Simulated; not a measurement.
# Simulated STM of Rh(110)-(3x1)-Ag surface alloy, part 3 of 3

What would an STM show on Rh(110)-(3x1)-Ag surface alloy at several biases?

Plane-wave DFT, PBE, built-in PAW (the session's first sound run).

So far, work function, upper face (eV): step 2 (relaxation) 4.52.

### 3. Images and spectra (continued)

Level of this step: plane-wave DFT, PBE, built-in PAW; Tersoff-Hamann images.

Band density in the cb plane at fractional x = 0.000, with atoms of Rh and Ag within 0.2 Å of it.

Values in units of 1e-1 Å⁻³, 12 rows by 16 columns, each cell a mean:
```
0.0 0.5 3.8 2.1 0.8 3.3 0.5 2.4 3.3 0.3 0.0 0.0 0.0 0.0 0.0 0.0
0.0 0.2 0.5 0.3 0.1 0.4 0.1 0.3 0.6 0.1 0.0 0.0 0.0 0.0 0.0 0.0
0.0 0.2 1.0 0.5 0.2 0.7 0.2 0.1 0.3 0.1 0.0 0.0 0.0 0.0 0.0 0.0
0.0 0.4 4.6 2.5 1.3 4.4 0.9 0.2 1.4 0.2 0.0 0.0 0.0 0.0 0.0 0.0
0.0 0.4 3.5 1.9 1.0 3.1 0.7 0.2 1.1 0.2 0.0 0.0 0.0 0.0 0.0 0.0
0.0 0.1 0.5 0.3 0.1 0.3 0.1 0.1 0.2 0.1 0.0 0.0 0.0 0.0 0.0 0.0
0.0 0.2 1.0 0.5 0.2 0.8 0.2 0.6 1.1 0.2 0.0 0.0 0.0 0.0 0.0 0.0
0.0 0.5 5.2 2.8 0.8 3.9 0.5 3.5 4.2 0.3 0.0 0.0 0.0 0.0 0.0 0.0
0.0 0.4 3.5 2.5 0.8 3.1 0.4 3.8 3.2 0.3 0.0 0.0 0.0 0.0 0.0 0.0
0.0 0.1 0.5 0.3 0.1 0.3 0.1 0.5 0.4 0.1 0.0 0.0 0.0 0.0 0.0 0.0
0.0 0.2 1.0 0.6 0.3 0.8 0.2 1.1 0.9 0.1 0.0 0.0 0.0 0.0 0.0 0.0
0.0 0.4 4.9 3.2 0.8 3.8 0.5 4.6 4.1 0.3 0.0 0.0 0.0 0.0 0.0 0.0
```
Columns run along c (16.0 Å, from fractional 0.26 to 0.97 of the cell), rows up along b (8.1 Å). Atoms in or near the plane, at fractional coordinates: Rh at (0.37, 0.00), Rh at (0.37, 0.33), Rh at (0.37, 0.67), Rh at (0.49, 0.00), Rh at (0.49, 0.33), Rh at (0.49, 0.67), Rh at (0.61, 0.01), Rh at (0.61, 0.33), Ag at (0.62, 0.67).

Band density in the cb plane at fractional x = 0.000, with atoms of Rh and Ag within 0.2 Å of it.

Ten steps, logarithmic in the rise over the least value, from '0' (0.0 Å⁻³) to '9' (1.9 Å⁻³), each cell a mean:
```
00124688974237887425889863100000000000000000
00023577763136676313567753100000000000000000
00012444431123443101334432100000000000000000
00012333221012222101122322100000000000000000
00012455532024444211112222100000000000000000
00013577863147776420135532110000000000000000
00023689974258987520256653210000000000000000
00023689974258987520257653210000000000000000
00013687863147777420135532110000000000000000
00013455542124554211112222100000000000000000
00012333321012322101122222100000000000000000
00012344431013333101234432100000000000000000
00013576753135666313567653100000000000000000
00124688974237887424788863100000000000000000
00124689975236885325899863100000000000000000
00024688874247886325898853100000000000000000
00013566652135655213676642100000000000000000
00012344321013332101333332100000000000000000
00012343321012332101233332100000000000000000
00013466642135554213666542100000000000000000
00024688874247876325898753100000000000000000
00124699974246885325899863100000000000000000
```
Columns run along c (16.0 Å, from fractional 0.26 to 0.97 of the cell), rows up along b (8.1 Å). Atoms in or near the plane, at fractional coordinates: Rh at (0.37, 0.00), Rh at (0.37, 0.33), Rh at (0.37, 0.67), Rh at (0.49, 0.00), Rh at (0.49, 0.33), Rh at (0.49, 0.67), Rh at (0.61, 0.01), Rh at (0.61, 0.33), Ag at (0.62, 0.67).

By hand: a state at energy E under a flat barrier decays with κ = 0.512 √(barrier in eV) Å⁻¹. For the window at +0.2 V the mean barrier is 4.51 − (+0.10) = 4.41 eV, so κ = 1.08 Å⁻¹ for states at the zone centre; the fit gives 1.19 Å⁻¹. It is larger, as for states with momentum along the surface, which decay faster.

Over the biases and setpoints the corrugation runs from 0.10 to 0.48 Å.

### 4. Varying the input

A run with a changed input: it repeats the earlier run that gave the images with kpoints.mp_grid.grid from [16, 8, 1] to [4, 2, 1]; its output block differs too.

input.yaml

```yaml
crystal:
  lattice:
    - [3.8, 0.0, 0.0]
    - [0.0, 8.0610173055, 0.0]
    - [0.0, 0.0, 22.722011537]
  atoms:
    - { symbol: Rh, position: [0.0, 1.7e-09, 0.3740865982] }
    - { symbol: Rh, position: [0.0, 0.3333333317, 0.3740865982] }
    - { symbol: Rh, position: [0.0, 0.6666666667, 0.3740865982] }
    - { symbol: Rh, position: [0.5, 0.1666666667, 0.4332144127] }
    - { symbol: Rh, position: [0.5, 0.5000000017, 0.4332144127] }
    - { symbol: Rh, position: [0.5, 0.8333333317, 0.4332144127] }
    - { symbol: Rh, position: [0.0, -0.0010873548, 0.4911061529] }
    - { symbol: Rh, position: [0.0, 0.3344206882, 0.4911061529] }
    - { symbol: Rh, position: [0.0, 0.6666666667, 0.4912673437] }
    - { symbol: Rh, position: [0.5, 0.1666666667, 0.5551814103] }
    - { symbol: Rh, position: [0.5, 0.5004017734, 0.5524843835] }
    - { symbol: Rh, position: [0.5, 0.8329315599, 0.5524843835] }
    - { symbol: Rh, position: [0.0, 0.0060114447, 0.6065814904] }
    - { symbol: Rh, position: [0.0, 0.3273218886, 0.6065814904] }
    - { symbol: Ag, position: [0.0, 0.6666666667, 0.6227704152] }
kpoints:
  mp_grid: { grid: [4, 2, 1] }
hamiltonian:
  xc: pbe
scf:
  occupations: { method: fermi_dirac, width: 0.05 }
  convergence: { dr2_threshold: 1.0e-09 }
  n_extra_bands: 30
efield:
  axis: 3
  dipole_correction: true
  ramp_position: 0.97
  ramp_width: 0.06
output:
  band_densities: [{ e_range: [-0.7, 0] }, { e_range: [0, 0.7] }]
  write_potential: true
  write_density: true
  volumetric_format: npy
```

The run is started by

```bash
> dft run input.yaml --threads 4 --pin off --max-ram 6144MiB --backend cpu --events-out ev --progress --plain --runs-dir out
```

Numbers of over 12 decimals in the logs are rounded to 6 here.

The program printed:

```text
[...]
Crystal: 15 atoms, lattice volume = 696.018 Å³
Basis set: ecut = 420 eV, 13669 PW (Γ)
Bands: 159, of which v1, the nominal top of the filled ones, is band 129 counted from 1 (128 counted from 0)
Symmetry: 4 space group operations
[...]
k-points: 6 of 8
[...]
SCF iter   1: F=—  HF=-97221.812502 eV  |F-HF|=—  |Δ(HF+E_count)|=         —  Δρ=1.01e-2  dr2=2.60e0  ethr=1.77e-3  p=0.018 e·Å  D=4.55e-3 V/Å  ΔV_dip=-0.10 eV  dr2_dipole=6.81e-1  V_vac-E_F(+/−)=4.37/4.47 eV  ⟨swp⟩=7.7  Hψ=3793  notcnv=0  defer=37
[...]
SCF iter  14: F=-97221.792263 eV  HF=-97221.792263 eV  |F-HF|=5.53e-10  |Δ(HF+E_count)|=   1.82e-9  Δρ=1.19e-7  dr2=2.10e-10  ethr=1.00e-12  p=-0.002 e·Å  D=-5.31e-4 V/Å  ΔV_dip=0.01 eV  dr2_dipole=4.14e-14  V_vac-E_F(+/−)=4.54/4.53 eV  ⟨swp⟩=13.8  Hψ=2919  notcnv=0
SCF 1 converged in 14 iterations: F = -97221.792263 eV  dr2 = 2.10e-10
[...]
SCF converged after 14 iterations
Free energy (F): -97221.792263 eV
[...]
Internal energy: -97221.519692 eV  (E = F + TS)
E sigma→0 (E₀):  -97221.655977 eV
Entropy (-TS):   -0.272571 eV (-18.171 meV/atom)
Fermi energy:    3.406674 eV
Dipole field:    D = -0.000531 V/Å  (p = -0.002043 e·Å, saw-weighted, corrected)
Work function:   Φ+ = 4.5434 eV   Φ− = 4.5314 eV
[...]
--- Band table (eV; the first three rows and the last of 6) ---
  k-point 0: bands = [... 125 lower, 3.3117, 3.3422, 3.4587, 3.5087, 3.6140, 3.6465, 3.6850, 3.6852, ... 26 higher]
  k-point 1: bands = [... 125 lower, 3.1706, 3.3680, 3.3684, 3.4011, 3.4427, 3.5878, 3.7412, 3.7861, ... 26 higher]
  k-point 2: bands = [... 125 lower, 3.2380, 3.3153, 3.3409, 3.3500, 3.4121, 3.4617, 3.4913, 3.6164, ... 26 higher]
  k-point 5: bands = [... 125 lower, 3.0319, 3.3303, 3.3460, 3.3662, 3.5143, 3.5923, 3.9864, 4.0222, ... 26 higher]
--- Band densities, each state counted as filled ---
  window                                       electrons  max residual (eV)  cut levels
  e_range: [-0.7, 0]                           20.000000             3.6e-6           0
  e_range: [0, 0.7]                            17.000000             4.1e-4           0
```

Run time: 15 s. Hardware: 4 threads of Intel Xeon Platinum 8375C at 2.90GHz (Ice Lake), shared host; peak memory 2.1 GiB; 56 s of CPU time.

| quantity | this run | earlier run | difference |
| --- | --- | --- | --- |
| work function, upper face (eV) | 4.543 | 4.509 | 0.035 |
| dipole along the normal (e·Å) | -0.002043 | -0.004471 | 0.0024 |
| decay constant at -0.7 V (Å⁻¹) | 1.185 | 1.186 | -8.3e-4 |
| corrugation at -0.7 V, setpoint from 3 Å (Å) | 0.4469 | 0.4776 | -0.031 |
| decay constant at +0.7 V (Å⁻¹) | 1.066 | 1.055 | 0.011 |
| corrugation at +0.7 V, setpoint from 3 Å (Å) | 0.4422 | 0.3193 | 0.12 |

What moves beyond 0.01 in its unit (for the dipole 0.5 % and 5e-5 e·Å, for corrugations under 0.1 Å a tenth of their size): dipole along the normal (+0.00243 e·Å), corrugation at +0.7 V, setpoint from 3 Å (+0.123 Å), work function, upper face (+0.0347 eV), corrugation at -0.7 V, setpoint from 3 Å (-0.0308 Å) and decay constant at +0.7 V (+0.0113 Å⁻¹).

The change shows in the results, which are not taken further.

### 5. A changed input

Another changed input: it repeats the earlier run that gave the images with basis.ecutwfc to 14.7 Ry; its output block differs too.

input.yaml: that of step 4 with these lines changed.

```diff
@@ -22,3 +22,3 @@
 kpoints:
-  mp_grid: { grid: [4, 2, 1] }
+  mp_grid: { grid: [16, 8, 1] }
 hamiltonian:
@@ -39 +39,3 @@
   volumetric_format: npy
+basis:
+  ecutwfc: "14.7 Ry"
```

The program printed:

```text
Warning: basis.ecutwfc = 200.003689 eV is below the records' recommended 420 eV, and the density's cutoff is lower with it unless basis.ecutrho_ratio is high enough to keep the records' density cutoff: compare with a run at a higher cutoff
[...]
Crystal: 15 atoms, lattice volume = 696.018 Å³
Basis set: ecut = 200.003689 eV, 4507 PW (Γ)
Bands: 159, of which v1, the nominal top of the filled ones, is band 129 counted from 1 (128 counted from 0)
Symmetry: 4 space group operations
[...]
k-points: 45 of 128
[...]
SCF iter   1: F=—  HF=-97074.352213 eV  |F-HF|=—  |Δ(HF+E_count)|=         —  Δρ=1.06e-1  dr2=4.67e1  ethr=1.77e-3  p=0.018 e·Å  D=4.56e-3 V/Å  ΔV_dip=-0.10 eV  dr2_dipole=1.02e0  V_vac-E_F(+/−)=3.50/3.60 eV  ⟨swp⟩=7.8  Hψ=30098  notcnv=0  defer=324
[...]
SCF iter  15: F=-97059.281731 eV  HF=-97059.281731 eV  |F-HF|=1.72e-9  |Δ(HF+E_count)|=   6.66e-9  Δρ=2.20e-7  dr2=5.32e-10  ethr=1.00e-12  p=0.002 e·Å  D=5.71e-4 V/Å  ΔV_dip=-0.01 eV  dr2_dipole=3.40e-12  V_vac-E_F(+/−)=5.07/5.08 eV  ⟨swp⟩=14.5  Hψ=24928  notcnv=0
WARN: efield: at this solve's end the planar-averaged density reaches 1.69e-4 e/Å³ inside the ramp window [0.9260, 0.0740] (bound 1e-5 e/Å³), and -1.50e-5 e/Å³ on another of its planes; by the running means of the window's planes the mean density over a ramp is at most 1.08e-4 e/Å³, which is held to the bound (the quickstart, § The vacuum guard, A window that rings); the window's nearer edge stands 6.82 Å from this solve's nearest atom along the axis. Its work functions, free energy, forces, stress, dipole, levels and responses can be off, and this figure does not tell by how much. The cell may have no vacuum along `efield.axis`. [rest of the remark cut]
SCF 1 converged in 15 iterations: F = -97059.281731 eV  dr2 = 5.32e-10
[...]
SCF converged after 15 iterations
Free energy (F): -97059.281731 eV
[...]
Internal energy: -97059.012041 eV  (E = F + TS)
E sigma→0 (E₀):  -97059.146886 eV
Entropy (-TS):   -0.269690 eV (-17.979 meV/atom)
Fermi energy:    3.108092 eV
Dipole field:    D = 0.000570 V/Å  (p = 0.002192 e·Å, saw-weighted, corrected)
Work function:   Φ+ = 5.0667 eV (in doubt: plateau slope 2.7e-2 eV/Å)   Φ− = 5.0838 eV (in doubt: plateau slope 2.4e-2 eV/Å)
[...]
Vacuum region:   at the solve's end the planar-averaged density reaches 1.69e-4 e/Å³ inside the ramp window [0.9260, 0.0740] (bound 1e-5 e/Å³), and -1.50e-5 e/Å³ on another of its planes; by the running means of the window's planes the mean density over a ramp is at most 1.08e-4 e/Å³, which is held to the bound (the quickstart, § The vacuum guard, A window that rings)
[...]
--- Band table (eV; the first three rows and the last of 45) ---
  k-point 0: bands = [... 125 lower, 3.0084, 3.0357, 3.0607, 3.0753, 3.1699, 3.1738, 3.2459, 3.2537, ... 26 higher]
  k-point 1: bands = [... 125 lower, 2.9802, 3.0151, 3.0524, 3.1083, 3.1844, 3.2420, 3.2587, 3.3188, ... 26 higher]
  k-point 2: bands = [... 125 lower, 2.9471, 2.9815, 3.0398, 3.1063, 3.1396, 3.2241, 3.2723, 3.3367, ... 26 higher]
  k-point 44: bands = [... 125 lower, 2.7702, 3.0006, 3.0662, 3.1270, 3.1870, 3.2947, 3.5362, 3.6370, ... 26 higher]
--- Band densities, each state counted as filled ---
  window                                       electrons  max residual (eV)  cut levels
  e_range: [-0.7, 0]                           20.328125             4.0e-6           0
  e_range: [0, 0.7]                            20.484375             1.3e-4           0
```

Run time: 58 s. Hardware: 4 threads; peak memory 2.2 GiB.

| quantity | this run | earlier run | difference |
| --- | --- | --- | --- |
| work function, upper face (eV) | 5.067 | 4.509 | 0.56 |
| dipole along the normal (e·Å) | 0.002192 | -0.004471 | 0.0067 |
| decay constant at -0.7 V (Å⁻¹) | 1.163 | 1.186 | -0.022 |
| corrugation at -0.7 V, setpoint from 3 Å (Å) | 0.4591 | 0.4776 | -0.019 |
| decay constant at +0.7 V (Å⁻¹) | 1.030 | 1.055 | -0.025 |
| corrugation at +0.7 V, setpoint from 3 Å (Å) | 0.3318 | 0.3193 | 0.012 |

What moves beyond 0.01 in its unit (for the dipole 0.5 % and 5e-5 e·Å, for corrugations under 0.1 Å a tenth of their size): dipole along the normal (+0.00666 e·Å), work function, upper face (+0.558 eV), decay constant at +0.7 V (-0.0247 Å⁻¹), decay constant at -0.7 V (-0.0225 Å⁻¹) and corrugation at -0.7 V, setpoint from 3 Å (-0.0186 Å), among others.

With this change the program also warns of density in the ramp of the sawtooth; these numbers are not the system's.

### 6. Results

| Quantity | Value |
| --- | --- |
| work function | 4.51 eV |
| filled states, sample bias -0.2 V, setpoint the mean density at 3 Å | corrugation 0.32 Å, highest over Ag |
| filled states, sample bias -0.2 V, setpoint the mean density at 5 Å | corrugation 0.10 Å, highest over Ag |
| filled states, sample bias -0.7 V, setpoint the mean density at 3 Å | corrugation 0.48 Å, highest over Ag |
| filled states, sample bias -0.7 V, setpoint the mean density at 5 Å | corrugation 0.20 Å, highest over Ag |
| filled states, sample bias -1.5 V, setpoint the mean density at 3 Å | corrugation 0.45 Å, highest over Ag |
| filled states, sample bias -1.5 V, setpoint the mean density at 5 Å | corrugation 0.22 Å, highest over Ag |
| empty states, sample bias +0.2 V, setpoint the mean density at 3 Å | corrugation 0.40 Å, highest over Rh |
| empty states, sample bias +0.2 V, setpoint the mean density at 5 Å | corrugation 0.21 Å, highest 1.3 Å off the nearest upper atom (Rh) |
| empty states, sample bias +0.7 V, setpoint the mean density at 3 Å | corrugation 0.32 Å, highest over Rh |
| empty states, sample bias +0.7 V, setpoint the mean density at 5 Å | corrugation 0.11 Å, highest over Ag |
| empty states, sample bias +1.5 V, setpoint the mean density at 3 Å | corrugation 0.32 Å, highest over Ag |
| empty states, sample bias +1.5 V, setpoint the mean density at 5 Å | corrugation 0.11 Å, highest over Ag |

**Reading.** The bright spots lie over Ag in the filled states and over Rh or, by bias and height, over a site between the upper atoms or, by bias and height, over Ag in the empty states, with corrugations from 0.10 to 0.48 Å. Between 3 and 5 Å the density falls as exp(−2κz) with κ from 1.05 to 1.22 Å⁻¹, so the current drops by a factor of 8.2 to 11 per ångström. The Tersoff-Hamann model takes an s-wave tip and leaves out forces between tip and sample. The in-plane cell was held at the value typed in, not relaxed. Spin-orbit coupling is left out, which matters for the bands of elements this heavy.

[Logs are printed without paths, hosts, clocks, repeated set-up lines and the standing remarks that a program may print on its own settings, such as how far it seeks lower states.]

[Hosts, paths, dates, database ids (printed as entryN), source tags and the programs' standing remarks are cut or masked in the printed files.]
